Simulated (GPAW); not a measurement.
**Sc3InB (Pm-3m): the B K absorption edge**

What does one-electron theory with a core hole give for the B K edge of Sc3InB (Pm-3m)?

Main program and level: GPAW 26.7.0; X-ray absorption from dipole matrix elements to empty bands, plane-wave PAW LDA.

### Step 1. The structure

It takes space group Pm-3m (No. 221, cubic). Conventional cell: a = 4.560 Å, b = 4.560 Å, c = 4.560 Å, α = 90.00°, β = 90.00°, γ = 90.00°. Nearest to In lie 12 Sc at 3.22 Å. Sc has 2 B at 2.28 Å and 8 Sc at 3.22 Å and 4 In at 3.22 Å nearest. Nearest to B lie 6 Sc at 2.28 Å. Farther neighbours are not listed.

As a file:

```cif
data_structure
_symmetry_space_group_name_H-M 'Pm-3m'
_symmetry_Int_Tables_number 221
_cell_length_a 4.5600
_cell_length_b 4.5600
_cell_length_c 4.5600
_cell_angle_alpha 90.000
_cell_angle_beta 90.000
_cell_angle_gamma 90.000
_cell_volume 94.82
loop_
_atom_site_label
_atom_site_type_symbol
_atom_site_symmetry_multiplicity
_atom_site_Wyckoff_symbol
_atom_site_fract_x
_atom_site_fract_y
_atom_site_fract_z
_atom_site_occupancy
In1 In 1 a 0.00000 0.00000 0.00000 1
Sc1 Sc 3 c 0.50000 0.50000 0.00000 1
B1 B 1 b 0.50000 0.50000 0.50000 1
```

### Step 2. Ground state of the crystal

A plain self-consistent run shows whether there is a gap, which decides the set-up of the core-hole run.

File scf.py:

```python
import numpy as np
from ase import Atoms
from ase.parallel import parprint, paropen
from gpaw import GPAW, PW, FermiDirac, Mixer, MixerDif, setup_paths
from gpaw.test import gen
setup_paths.insert(0, '.')
gen('B', name='nch1s', xcname='LDA', corehole=(1, 0, 0), write_xml=True)
from gpaw.mpi import world
world.barrier()

atoms = Atoms('InSc3B',
    cell=[[4.56, 0, 0],
     [0, 4.56, 0],
     [0, 0, 4.56]],
    scaled_positions=[[0, 0, 0],
     [0.5, 0.5, 0],
     [0.5, 0, 0.5],
     [0, 0.5, 0.5],
     [0.5, 0.5, 0.5]],
    pbc=True)
atoms.calc = calc = GPAW(legacy_gpaw=True, mode=PW(430), xc='LDA', setups={4: 'nch1s'},
    kpts={'size': (6, 6, 6), 'gamma': True}, occupations=FermiDirac(0.05),
    charge=0, mixer=Mixer(0.1, 5, 50), maxiter=150,
    convergence={'density': 0.0001}, txt='scf.txt')
energy = atoms.get_potential_energy() + calc.get_reference_energy()
ef = calc.get_fermi_level()
out = dict(energy=energy, fermi=ef, forces=atoms.get_forces().tolist())
parprint(f'all-electron energy {energy:.4f} eV, Fermi level {ef:.4f} eV')
ev = np.array([[calc.get_eigenvalues(k, s) for k in range(len(calc.get_ibz_k_points()))] for s in range(calc.get_number_of_spins())])
out['homo'], out['lumo'], out['counts'] = ev[ev < ef].max(), ev[ev > ef].min(), sorted(set((ev < ef).sum((0, 2)).tolist()))
out['filled'] = (ev[:, 0] < ef).sum(1).tolist()
import json
with paropen('out.json', 'w') as f:
    json.dump(out, f)
```

Run with:

```bash
> OMP_NUM_THREADS=1 mpirun -n 4 gpaw python scf.py
```

Numbers of over 12 decimals in the logs are rounded to 6 here.

The program printed:

```text
Input parameters:
  convergence: {density: 0.0001}
  kpts: {gamma: True,
         size: (6, 6, 6)}
  maxiter: 150
  mixer: {backend: pulay,
          beta: 0.1,
          method: separate,
          nmaxold: 5,
          weight: 50}
  mode: {ecut: 430.0,
         name: pw}
  occupations: {fixmagmom: False,
                name: fermi-dirac,
                width: 0.05}
  setups: {4: nch1s}

Initialize ...

[... PAW data sets ...]

Reference energy: -222721.789345  # eV

Spin-paired calculation

[... convergence settings ...]
Symmetries present (total): 48
  [... symmetry matrices ...]

216 k-points: 6 x 6 x 6 Monkhorst-Pack grid + [1/12,1/12,1/12]
20 k-points in the irreducible part of the Brillouin zone
       k-points in crystal coordinates                weights
   0:     0.00000000    0.00000000    0.00000000          1/216
   1:     0.16666667    0.00000000    0.00000000          6/216
   2:     0.16666667    0.16666667    0.00000000         12/216
   3:     0.16666667    0.16666667    0.16666667          8/216
   4:     0.33333333    0.00000000    0.00000000          6/216
   5:     0.33333333    0.16666667    0.00000000         24/216
   6:     0.33333333    0.16666667    0.16666667         24/216
   7:     0.33333333    0.33333333    0.00000000         12/216
   8:     0.33333333    0.33333333    0.16666667         24/216
   9:     0.33333333    0.33333333    0.33333333          8/216
          ...
  19:     0.50000000    0.50000000    0.50000000          1/216

Wave functions: Plane wave expansion
  Cutoff energy: 430.000 eV
  Number of coefficients (min, max): 1902, 1936
  Pulay-stress correction: 0.000000 eV/Ang^3 (de/decut=0.000000)
  Using FFTW library
  Wavefunction extrapolation:
    Improved wavefunction reuse through dual PAW basis

Occupation numbers: Fermi-Dirac:
  width: 0.0500  # eV

Eigensolver
   Davidson(niter=2)

Densities:
  Coarse grid: 24*24*24 grid
  Fine grid: 48*48*48 grid
  Total Charge: 0.000000

Density mixing:
  Method: separate
  Backend: pulay
  Linear mixing parameter: 0.1
  old densities: 5
  Width of damping distribution: 1.1
  Damping of long wavelength oscillations: 50

[... Hamiltonian set-up ...]
Number of atoms: 5
Number of atomic orbitals: 52
Number of bands in calculation: 34
Number of valence electrons: 49
Bands to converge: occupied

... initialized

Initializing position-dependent things.

Density initialized from atomic densities
Creating initial wave functions:
  34 bands from LCAO basis set

Positions:
   0 In     0.000000    0.000000    0.000000    ( 0.0000,  0.0000,  0.0000)
   1 Sc     2.280000    2.280000    0.000000    ( 0.0000,  0.0000,  0.0000)
   2 Sc     2.280000    0.000000    2.280000    ( 0.0000,  0.0000,  0.0000)
   3 Sc     0.000000    2.280000    2.280000    ( 0.0000,  0.0000,  0.0000)
   4 B      2.280000    2.280000    2.280000    ( 0.0000,  0.0000,  0.0000)

Unit cell:
           periodic     x           y           z      points  spacing
  1. axis:    yes    4.560000    0.000000    0.000000    24     0.1900
  2. axis:    yes    0.000000    4.560000    0.000000    24     0.1900
  3. axis:    yes    0.000000    0.000000    4.560000    24     0.1900

  Lengths:   4.560000   4.560000   4.560000
  Angles:   90.000000  90.000000  90.000000

Effective grid spacing dv^(1/3) = 0.1900

iter:   1   -33.035200
iter:   2   -30.481031   -0.20  -1.12
iter:   3   -28.836197   +0.43  -1.21
iter:   4   -28.454289   -0.38  -1.52
iter:   5   -28.562139   -0.79  -1.61
iter:   6   -28.609993   -0.56  -1.59
iter:   7   -28.587166   -1.13  -1.72
iter:   8   -28.557184   -1.60  -2.01
iter:   9   -28.550631   -1.75  -2.35
iter:  10   -28.554398c  -2.18  -2.68
[... 83 further cycles ...]
iter:  94   -28.554670c  -7.01  -7.93c
iter:  95   -28.554670c  -7.05  -8.03c
iter:  96   -28.554670c  -7.10  -8.15c
iter:  97   -28.554670c  -7.15  -8.45c
iter:  98   -28.554670c  -7.20  -8.38c
iter:  99   -28.554670c  -7.25  -8.37c
iter: 100   -28.554670c  -7.30  -8.54c
iter: 101   -28.554670c  -7.34  -8.52c
iter: 102   -28.554670c  -7.39  -8.53c
iter: 103   -28.554670c  -7.44c -8.61c

Converged after 103 iterations.

Dipole moment: (-0.000000, -0.000000, -0.000000) |e|*Ang

Energy contributions relative to reference atoms: (reference = -222721.789345)

Kinetic:        +22.112722
Potential:      -17.848675
External:        +0.000000
XC:             -33.613539
Entropy (-ST):   -0.042913
Local:           +0.816277
SIC:             +0.000000
--------------------------
Free energy:    -28.576127
Extrapolated:   -28.554670

Showing only first 2 kpts
 Kpt  Band  Eigenvalues  Occupancy
  0    22      6.28895    0.73089
  0    23      6.28895    0.73089
  0    24      6.61779    0.00160
  0    25      6.61779    0.00160

  1    22      6.48616    0.02206
  1    23      6.48809    0.02123
  1    24      6.48809    0.02123
  1    25      6.68296    0.00044

Fermi level: 6.26136

No gap
No difference between direct/indirect transitions

Forces in eV/Ang:
  0 In    0.00000    0.00000    0.00000
  1 Sc    0.00000    0.00000   -0.00000
  2 Sc    0.00000   -0.00000    0.00000
  3 Sc   -0.00000    0.00000    0.00000
  4 B     0.00000    0.00000    0.00000
Scalar-relativistic atomic LDA calculation for B (Boron, Z=5)
Core hole in 1s state (1s occupation: 2.0)
300 radial gridpoints.
|------------------------------------------------|
|------------------------------------------------|
[... the atom generator's iteration count ...]

Energy contributions:
-------------------------
Kinetic:      +24.180604
XC:            -3.523894
Potential:    -45.007336
-------------------------
Total:        -24.350626

state      eigenvalue         ekin         rmax
-----------------------------------------------
1s^2.0 :    -6.565858    10.670813        0.212
2s^2.0 :    -0.344821     1.048488        1.518
2p^1.0 :    -0.136481     0.742001        1.561
-----------------------------------------------
(units: Bohr and Hartree)

Generating PAW setup
Kinetic energy of the core from tauc = 21.348427
Cutoffs:
rc(s)=1.200
rc(p)=1.200
rc(d)=1.200
rc(vbar)=1.080
rc(comp)=1.200
rc(nct)=1.200

Kinetic energy of the core states: 21.341627
Charge: 0.0
Core electrons: 2.0
Valence electrons: 3.0
Pseudo-core charge: 0.117059
Shape function alpha=6.944
Pseudo-electron charge 3.110279
state    eigenvalue         norm
--------------------------------
2s(2) :    -0.344821     1.005361
*s    :     0.655179
2p(1) :    -0.136481     0.982498
*p    :     0.863519
*d    :     0.000000
--------------------------------

Diagonalizing with gridspacing h=0.050

state   all-electron     PAW
-------------------------------
2s:      -0.344821    -0.345234
2p:      -0.136481    -0.136840
*d:                    0.041809
*f:                    0.072211
-------------------------------
all-electron energy -222750.3440 eV, Fermi level 6.2614 eV
```

It took 42 s on 4 MPI ranks of Arm Neoverse V2, shared host; peak memory 0.21 GiB.

The mesh shows no gap, so the system is treated as a metal and the core electron is put at the Fermi level (neutral cell).

### Step 3. Spectrum without a core hole, B atom 5

This cheap baseline ignores the attraction of the hole: it shows the absorber's empty states as they are in the ground state. The data set with a hole of occupation 0 only carries the core orbital.

The absorber has 6 Sc at 2.28 Å (octahedral, site symmetry m-3m).

File xas.py:

```python
import numpy as np
from ase import Atoms
from ase.parallel import parprint, paropen
from gpaw import GPAW, PW, FermiDirac, Mixer, MixerDif, setup_paths
from gpaw.test import gen
setup_paths.insert(0, '.')
gen('B', name='nch1s', xcname='LDA', corehole=(1, 0, 0), write_xml=True)
from gpaw.mpi import world
world.barrier()

atoms = Atoms('InSc3B',
    cell=[[4.56, 0, 0],
     [0, 4.56, 0],
     [0, 0, 4.56]],
    scaled_positions=[[0, 0, 0],
     [0.5, 0.5, 0],
     [0.5, 0, 0.5],
     [0, 0.5, 0.5],
     [0.5, 0.5, 0.5]],
    pbc=True)
atoms.calc = calc = GPAW(legacy_gpaw=True, mode=PW(430), xc='LDA', setups={4: 'nch1s'},
    kpts={'size': (8, 8, 8), 'gamma': True}, occupations=FermiDirac(0.1),
    charge=0, mixer=Mixer(0.1, 5, 50), maxiter=150,
    convergence={'density': 0.0001}, txt='scf.txt')
energy = atoms.get_potential_energy() + calc.get_reference_energy()
ef = calc.get_fermi_level()
out = dict(energy=energy, fermi=ef, forces=atoms.get_forces().tolist())
parprint(f'all-electron energy {energy:.4f} eV, Fermi level {ef:.4f} eV')
ev = np.array([[calc.get_eigenvalues(k, s) for k in range(len(calc.get_ibz_k_points()))] for s in range(calc.get_number_of_spins())])
out['homo'], out['lumo'], out['counts'] = ev[ev < ef].max(), ev[ev > ef].min(), sorted(set((ev < ef).sum((0, 2)).tolist()))
out['filled'] = (ev[:, 0] < ef).sum(1).tolist()

from ase.units import Ha
from gpaw.xas import dipole_matrix_elements
nb = int(calc.get_number_of_electrons() / 2) + 75
top, nb = nb, nb + 8 + nb // 12
nscf = calc.fixed_density(kpts={'size': (6, 6, 6), 'gamma': True}, nbands=nb,
    convergence={'bands': top, 'eigenstates': 1e-5}, maxiter=60, txt='nscf.txt')
cell = atoms.cell.array
ops = [cell.T @ U.T @ np.linalg.inv(cell.T) for U in nscf.wfs.kd.symmetry.op_scc]
E = np.arange(-25, 34, 0.1)
fwhm = np.interp(E, [4, 25], [0.9, 3.5])
Y, X, zero, highest = 0, 0, 1e9, 1e9
for spin in range(nscf.get_number_of_spins()):
    wfs = nscf.wfs
    A = dipole_matrix_elements(wfs.setups[4])
    eps = np.zeros((wfs.kd.nibzkpts, nb))
    d = np.zeros((3, A.shape[1], wfs.kd.nibzkpts, nb), complex)
    for kpt in wfs.kpt_u:
        if kpt.s == spin and 4 in kpt.P_ani:
            eps[kpt.k] = kpt.eps_n * Ha
            d[:, :, kpt.k] = (kpt.weight * wfs.nspins / 2) ** 0.5 * np.inner(A, kpt.P_ani[4])
    world.sum(eps)
    world.sum(d)
    T = np.einsum('amkn,bmkn->abkn', d, d.conj()).real
    T = sum(np.einsum('ai,ijkn,bj->abkn', R, T, R) for R in ops) / len(ops)
    empty = eps > ef
    zero, highest = min(zero, eps[empty].min()), min(highest, eps[:, top - 1].min())
    lines = [(eps, T, empty)] if spin == 0 else lines + [(eps, T, empty)]
for eps, T, empty in lines:
    f = np.einsum('aakn->akn', T).reshape(3, -1)
    x = eps.ravel() - zero
    w = np.interp(x, E, fwhm) / 2.35482
    g = np.exp(-0.5 * ((E[:, None] - x) / w) ** 2) / (w * (2 * np.pi) ** 0.5)
    Y = Y + (f * empty.ravel()) @ g.T
    X = X + (f * ~empty.ravel()) @ g.T
out.update(E=E.round(2).tolist(), xas=Y.tolist(), xes=X.tolist(), zero=zero, valid=highest - zero, nk=len(eps), nb=nb)
for i in range(0, len(E), 10):
    parprint(f'{E[i]:7.2f}', *(f'{v:10.3e}' for v in Y[:, i]))
import json
with paropen('out.json', 'w') as f:
    json.dump(out, f)
```

Run with:

```bash
> OMP_NUM_THREADS=1 mpirun -n 4 gpaw python xas.py
```

The program printed:

```text
Input parameters:
  convergence: {density: 0.0001}
  kpts: {gamma: True,
         size: (8, 8, 8)}
  maxiter: 150
  mixer: {backend: pulay,
          beta: 0.1,
          method: separate,
          nmaxold: 5,
          weight: 50}
  mode: {ecut: 430.0,
         name: pw}
  occupations: {fixmagmom: False,
                name: fermi-dirac,
                width: 0.1}
  setups: {4: nch1s}

Initialize ...

[...]
*p    :     0.863519
*d    :     0.000000
--------------------------------

Diagonalizing with gridspacing h=0.050

state   all-electron     PAW
-------------------------------
2s:      -0.344821    -0.345234
2p:      -0.136481    -0.136840
*d:                    0.041809
*f:                    0.072211
-------------------------------
all-electron energy -222750.3563 eV, Fermi level 6.3051 eV
[...]
32.00  3.324e-04  3.324e-04  3.324e-04
  33.00  3.256e-04  3.256e-04  3.256e-04
[key lines of the parts left out:]
Converged after 57 iterations.
Dipole moment: (-0.000000, 0.000000, -0.000000) |e|*Ang
Free energy:    -28.642627
Fermi level: 6.30513
```

The job ended after 74 s (4 MPI ranks; peak memory 0.27 GiB).

The B K spectrum, B atom 5, no core hole (energy from the lowest empty level; intensity scaled to a mean of 1 over the first 20 eV):

```tsv
E (eV)	intensity
-2.0	0.00
-1.5	0.00
-1.0	0.01
-0.5	0.11
0.0	0.38
0.5	0.39
1.0	0.27
1.5	0.36
2.0	0.87
2.5	0.95
3.0	0.52
3.5	0.32
4.0	0.51
4.5	0.73
5.0	1.14
5.5	1.81
6.0	1.81
6.5	1.22
7.0	0.95
7.5	1.02
8.0	1.20
8.5	1.29
9.0	1.23
9.5	1.19
10.0	1.16
10.5	1.11
11.0	1.07
11.5	1.08
12.0	1.14
12.5	1.28
13.0	1.49
13.5	1.70
14.0	1.78
14.5	1.66
15.0	1.38
15.5	1.04
16.0	0.79
16.5	0.65
17.0	0.61
17.5	0.65
18.0	0.70
18.5	0.75
19.0	0.77
19.5	0.75
20.0	0.71
20.5	0.69
21.0	0.69
21.5	0.72
22.0	0.77
22.5	0.82
23.0	0.85
23.5	0.86
24.0	0.84
24.5	0.82
25.0	0.79
25.5	0.77
26.0	0.76
26.5	0.77
27.0	0.79
27.5	0.80
28.0	0.81
28.5	0.80
29.0	0.77
29.5	0.74
30.0	0.71
30.5	0.68
31.0	0.67
31.5	0.66
32.0	0.65
```

Main maxima below 24 eV (height): 0.2 eV (0.43), 2.3 eV (1.02), 5.7 eV (1.94), 8.5 eV (1.29), 14.0 eV (1.78), 19.0 eV (0.77) and 23.4 eV (0.86). A K edge sees empty p states on the absorber.

The same matrix elements for filled bands give the B K emission of B atom 5 (ground-state approximation; energy from the lowest empty level, largest value 1):

```tsv
E (eV)	emission
-24.00	0.00
-23.25	0.00
-22.50	0.00
-21.75	0.00
-21.00	0.00
-20.25	0.00
-19.50	0.00
-18.75	0.00
-18.00	0.00
-17.25	0.00
-16.50	0.00
-15.75	0.00
-15.00	0.00
-14.25	0.00
-13.50	0.00
-12.75	0.00
-12.00	0.00
-11.25	0.00
-10.50	0.00
-9.75	0.00
-9.00	0.00
-8.25	0.00
-7.50	0.00
-6.75	0.00
-6.00	0.01
-5.25	0.02
-4.50	0.01
-3.75	0.01
-3.00	0.18
-2.25	0.44
-1.50	0.45
-0.75	0.93
0.00	0.53
0.75	0.02
1.50	0.00
2.25	0.00
3.00	0.00
```

Emission maxima: -0.6 eV (1.00).

### Step 4. Reference energy of the supercell

The photon energy needs a difference of total energies, so the cell and mesh of the coming hole run are first run without a hole.

Edit scf.py of step 2 so:

```diff
@@ -10,14 +10,29 @@
 
-atoms = Atoms('InSc3B',
-    cell=[[4.56, 0, 0],
-     [0, 4.56, 0],
-     [0, 0, 4.56]],
+atoms = Atoms('In4Sc12B4',
+    cell=[[4.56, 4.56, 4.56],
+     [-4.56, 4.56, -4.56],
+     [-4.56, -4.56, 4.56]],
     scaled_positions=[[0, 0, 0],
+     [0, 0.5, 0.5],
+     [0.5, 0, 0.5],
      [0.5, 0.5, 0],
-     [0.5, 0, 0.5],
-     [0, 0.5, 0.5],
-     [0.5, 0.5, 0.5]],
+     [0.25, 0, 0.75],
+     [0.25, 0.5, 0.25],
+     [0.75, 0, 0.25],
+     [0.75, 0.5, 0.75],
+     [0.25, 0.75, 0],
+     [0.25, 0.25, 0.5],
+     [0.75, 0.75, 0.5],
+     [0.75, 0.25, 0],
+     [0.5, 0.25, 0.25],
+     [0.5, 0.75, 0.75],
+     [0, 0.25, 0.75],
+     [0, 0.75, 0.25],
+     [0.5, 0, 0],
+     [0.5, 0.5, 0.5],
+     [0, 0, 0.5],
+     [0, 0.5, 0]],
     pbc=True)
-atoms.calc = calc = GPAW(legacy_gpaw=True, mode=PW(430), xc='LDA', setups={4: 'nch1s'},
-    kpts={'size': (6, 6, 6), 'gamma': True}, occupations=FermiDirac(0.05),
+atoms.calc = calc = GPAW(legacy_gpaw=True, mode=PW(430), xc='LDA', setups={16: 'nch1s'},
+    kpts={'size': (3, 3, 3), 'gamma': True}, occupations=FermiDirac(0.1),
     charge=0, mixer=Mixer(0.1, 5, 50), maxiter=150,
```

Run with:

```bash
> OMP_NUM_THREADS=1 mpirun -n 4 gpaw python scf.py
```

The program printed:

```text
Input parameters:
  convergence: {density: 0.0001}
  kpts: {gamma: True,
         size: (3, 3, 3)}
  maxiter: 150
  mixer: {backend: pulay,
          beta: 0.1,
          method: separate,
          nmaxold: 5,
          weight: 50}
  mode: {ecut: 430.0,
         name: pw}
  occupations: {fixmagmom: False,
                name: fermi-dirac,
                width: 0.1}
  setups: {16: nch1s}

Initialize ...

[...]
2s(2) :    -0.344821     1.005361
*s    :     0.655179
2p(1) :    -0.136481     0.982498
*p    :     0.863519
*d    :     0.000000
--------------------------------

Diagonalizing with gridspacing h=0.050

state   all-electron     PAW
-------------------------------
2s:      -0.344821    -0.345234
2p:      -0.136481    -0.136840
*d:                    0.041809
*f:                    0.072211
-------------------------------
all-electron energy -891001.3369 eV, Fermi level 6.2920 eV
[key lines of the parts left out:]
Converged after 41 iterations.
Dipole moment: (0.000000, 0.000000, -0.000000) |e|*Ang
Free energy:   -114.518797
Fermi level: 6.29197
```

It took 2.3 min on 4 MPI ranks; peak memory 0.35 GiB.

Reference energy: -891001.337 eV with the cores included.

(Continued in part 2 of 2.)

[Banner, clock and machine lines of the logs are left out without a mark of their own.]

[Logs are printed without paths, hosts, clocks, repeated set-up lines and the standing remarks that a program may print on its own settings, such as how far it seeks lower states.]

[Hosts, paths, dates, database ids (printed as entryN), source tags and the programs' standing remarks are cut or masked in the printed files.]

[Lists of maxima count a maximum above −3 eV only where it reaches 4 % of the highest in the window and stands out from its surroundings by 2 % of it (1.5 % where it reaches 55 %); shoulders and weaker maxima are passed over, and of the rest the first, up to two pre-edge ones and the few strongest are named.]
